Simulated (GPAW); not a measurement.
# Screening of a field by 1T-CdBr2 monolayer, part 2 of 2

Aim: the dipole that a field along the normal induces in 1T-CdBr2 monolayer.

GPAW 26.7.0; GPAW, PAW setups; layer in a repeated cell with vacuum, relaxation of atoms and in-plane cell (the session's first sound run).

So far. Step 8 (In a field): The dipole is now 0.0361 e Å, against -2.9e-4 in the run without a field.

## 9. Field on

Level of this step: GPAW, PAW setups; slab in vacuum (GPAW).

run.py

```python
import json
import numpy as np
from ase import Atoms
from gpaw import GPAW, PW
from gpaw.external import ConstantElectricField

slab = Atoms(
    ['Br', 'Cd', 'Br'],
    positions=[
        [2.02820, 1.17098, 8.00000],
        [-0.00000, 0.00000, 9.56899],
        [0.00000, 2.34196, 11.13798]],
    cell=[[4.05639, -0.0, 0.0], [-2.0282, 3.51293, 0.0], [0.0, 0.0, 19.138]],
    pbc=[True, True, False])

slab.calc = GPAW(mode=PW(400), xc='PBE', kpts={'size': (9, 9, 1), 'gamma': True},
                 occupations={'name': 'fermi-dirac', 'width': 0.05}, nbands='160%',
                 convergence={'density': 1e-05}, maxiter=200,
                 poissonsolver={'dipolelayer': 'xy'},
                 external=ConstantElectricField(0.2, [0, 0, 1]),
                 symmetry={'tolerance': 1e-3}, txt='slab.txt')
result = {}
energy = slab.get_potential_energy()
fermi = slab.calc.get_fermi_level()
v = slab.calc.get_electrostatic_potential().mean((0, 1)) - fermi
n = slab.calc.get_pseudo_density().mean((0, 1))
L = slab.cell[2, 2]
z = np.arange(len(v)) * L / len(v)
low, high = slab.positions[:, 2].min(), slab.positions[:, 2].max()
below, above = np.interp([low - 5.8, high + 5.8], z, v)
slopes = [np.interp(x, z, np.gradient(v, z)) for x in (low - 5.8, high + 5.8)]
eps = np.array([[slab.calc.get_eigenvalues(k, s) for k in range(len(slab.calc.get_ibz_k_points()))]
                for s in range(slab.calc.get_number_of_spins())]) - fermi
top, bottom = eps[eps < 0].max(), eps[eps > 0].min()
dipole = slab.get_dipole_moment()[2]
print(f'energy {energy:.4f} eV, Fermi level {fermi:.4f} eV, dipole {dipole:.5f} e A')
print(f'potential 5.8 A off the faces, from the Fermi level: lower {below:.4f} eV, upper {above:.4f} eV')
print(f'slope of the potential there: lower {slopes[0]:.5f}, upper {slopes[1]:.5f} eV/A')
print(f'nearest levels on the mesh: {top:.4f} and {bottom:.4f} eV')
print('magnetic moment', round(slab.get_magnetic_moment(), 3))
result.update(energy=energy, fermi=fermi, dipole=dipole, below=below, above=above, slopes=slopes, edges=[top, bottom],
              z=z.tolist(), v=v.tolist(), n=n.tolist(), positions=slab.positions.tolist(),
              forces=slab.get_forces(apply_constraint=False).tolist(), moments=slab.get_magnetic_moments().tolist())
json.dump(result, open('result.json', 'w'))
```

On the command line:

```
$ OMP_NUM_THREADS=1 OPENBLAS_NUM_THREADS=1 python run.py
```

Log:

```text
energy -6.7163 eV, Fermi level -2.6619 eV, dipole 0.07224 e A
potential 5.8 A off the faces, from the Fermi level: lower 5.9176 eV, upper 5.0003 eV
slope of the potential there: lower 0.00001, upper -0.00003 eV/A
nearest levels on the mesh: -1.8258 and 1.3979 eV
magnetic moment 0.0
```

It took 18 s on 1 thread of AMD EPYC 9B45 (Zen 5), shared host; peak memory 0.3 GiB.

The electrostatic potential energy of an electron (without an applied field's), less the Fermi level, planar mean by z:

```csv
z (Å),"electrostatic potential energy of an electron (without an applied field's), less the Fermi level, planar mean (eV)"
0.0,5.46
0.5,5.92
1.0,5.92
1.5,5.92
2.0,5.92
2.5,5.92
3.0,5.92
3.5,5.92
4.0,5.92
4.5,5.92
5.0,5.91
5.5,5.90
6.0,5.84
6.5,5.55
7.0,4.18
7.5,-1.65
8.0,-9.79
8.5,-3.94
9.0,-3.59
9.5,-10.1
10.0,-5.56
10.5,-2.93
11.0,-9.68
11.5,-5.13
12.0,2.46
12.5,4.49
13.0,4.90
13.5,4.98
14.0,5.00
14.5,5.00
15.0,5.00
15.5,5.00
16.0,5.00
16.5,5.00
17.0,5.00
17.5,5.00
18.0,5.00
18.5,5.00
19.0,5.28
```

The dipole is now 0.0722 e Å, against -2.9e-4 in the run without a field.

## 10. In a field

Edit run.py of step 9 so:

```diff
@@ -19,3 +19,3 @@
                  poissonsolver={'dipolelayer': 'xy'},
-                 external=ConstantElectricField(0.2, [0, 0, 1]),
+                 external=ConstantElectricField(0.3, [0, 0, 1]),
                  symmetry={'tolerance': 1e-3}, txt='slab.txt')
```

Log:

```text
energy -6.7254 eV, Fermi level -2.6174 eV, dipole 0.10838 e A
potential 5.8 A off the faces, from the Fermi level: lower 6.1034 eV, upper 4.7271 eV
slope of the potential there: lower 0.00001, upper -0.00003 eV/A
nearest levels on the mesh: -1.8653 and 1.3488 eV
magnetic moment 0.0
```

Elapsed: 18 s, on 1 thread; peak memory 0.3 GiB.

Table of electrostatic potential energy of an electron (without an applied field's), less the Fermi level, planar mean by z:

```csv
z (Å),"electrostatic potential energy of an electron (without an applied field's), less the Fermi level, planar mean (eV)"
0.0,5.42
0.5,6.10
1.0,6.10
1.5,6.10
2.0,6.10
2.5,6.10
3.0,6.10
3.5,6.10
4.0,6.10
4.5,6.10
5.0,6.10
5.5,6.09
6.0,6.02
6.5,5.73
7.0,4.34
7.5,-1.52
8.0,-9.70
8.5,-3.90
9.0,-3.60
9.5,-10.1
10.0,-5.64
10.5,-3.05
11.0,-9.85
11.5,-5.33
12.0,2.22
12.5,4.23
13.0,4.63
13.5,4.71
14.0,4.72
14.5,4.73
15.0,4.73
15.5,4.73
16.0,4.73
16.5,4.73
17.0,4.73
17.5,4.73
18.0,4.73
18.5,4.73
19.0,5.14
```

The dipole is now 0.108 e Å, against -2.9e-4 in the run without a field.

## 11. The series

The members are put on one axis.

This step: induced dipole against applied field (GPAW 26.7.0).

Dipole along the normal against field:

```csv
field (V/Å),dipole along the normal (e·Å)
-0.200,-0.0722
-0.100,-0.0361
-0.050,-0.0181
0.000,-2.9e-4
0.050,0.0181
0.100,0.0361
0.200,0.0722
0.300,0.108
```

## 12. A changed run

One more run, with changed settings.

This step: GPAW, PAW setups; slab in vacuum (GPAW 26.7.0).

Edit run.py of step 10 so:

```diff
@@ -4,3 +4,2 @@
 from gpaw import GPAW, PW
-from gpaw.external import ConstantElectricField
 
@@ -16,6 +15,5 @@
 slab.calc = GPAW(mode=PW(400), xc='PBE', kpts={'size': (9, 9, 1), 'gamma': True},
-                 occupations={'name': 'fermi-dirac', 'width': 0.05}, nbands='160%',
-                 convergence={'density': 1e-05}, maxiter=200,
+                 occupations={'name': 'fermi-dirac', 'width': 0.05}, nbands='80%',
+                 convergence={'density': 1e-05}, maxiter=75,
                  poissonsolver={'dipolelayer': 'xy'},
-                 external=ConstantElectricField(0.3, [0, 0, 1]),
                  symmetry={'tolerance': 1e-3}, txt='slab.txt')
```

Log:

```text
ValueError: Too few bands!  Electrons: 26.0, bands: 80%
```

The job ended after 0.49 s (1 thread; peak memory 0.11 GiB).

The input was rejected at the start.

The program's message: “ValueError: Too few bands! Electrons: 26.0, bands: 80%”

The change that led to it: nbands = "80 % of the filled bands".

## 13. What came out

```
work function, both faces (Fermi level placed in the gap by the smearing)        : 5.36 eV
ionisation energy from the upper face (highest filled level on the mesh)         : 7.29 eV
electron affinity from the upper face (lowest empty Kohn-Sham level on the mesh) : 4.06 eV
dipole along the normal                                                          : -2.9e-4 e Å
induced dipole per field                                                         : 0.361 e Å per V/Å
out-of-plane polarisability per area, α/(ε0 A)                                   : 4.59 Å
```

**Reading.** The field induces 0.361 e Å per V/Å, a polarisable thickness α/(ε0 A) of 4.59 Å beside 3.14 Å between the outermost nuclei. A perfect conductor would give the distance between its two image planes; a dielectric of thickness t gives t(1 - 1/ε). The levels nearest the Fermi level on the mesh lie 3.23 eV apart, so the slab is gapped there: the smearing puts the Fermi level inside the gap, and from either face the ionisation energy is the work function plus 1.9 eV. Both are Kohn-Sham levels on the mesh, and semilocal gaps are too small, so the affinity tends to come out too large and the ionisation energy too small. The induced dipole is linear in the field over this range. The small printed dipole stands for a step of 3.6 meV from the lower to the upper face, and the probes find 2.8 meV; values this small are near the numerical noise of both. The layer's cell and atoms come from the relaxation; spin-orbit coupling and temperature are left out.

[Logs are printed without paths, hosts, clocks, repeated set-up lines and the standing remarks that a program may print on its own settings, such as how far it seeks lower states.]

[Hosts, paths, dates, database ids (printed as entryN), source tags and the programs' standing remarks are cut or masked in the printed files.]
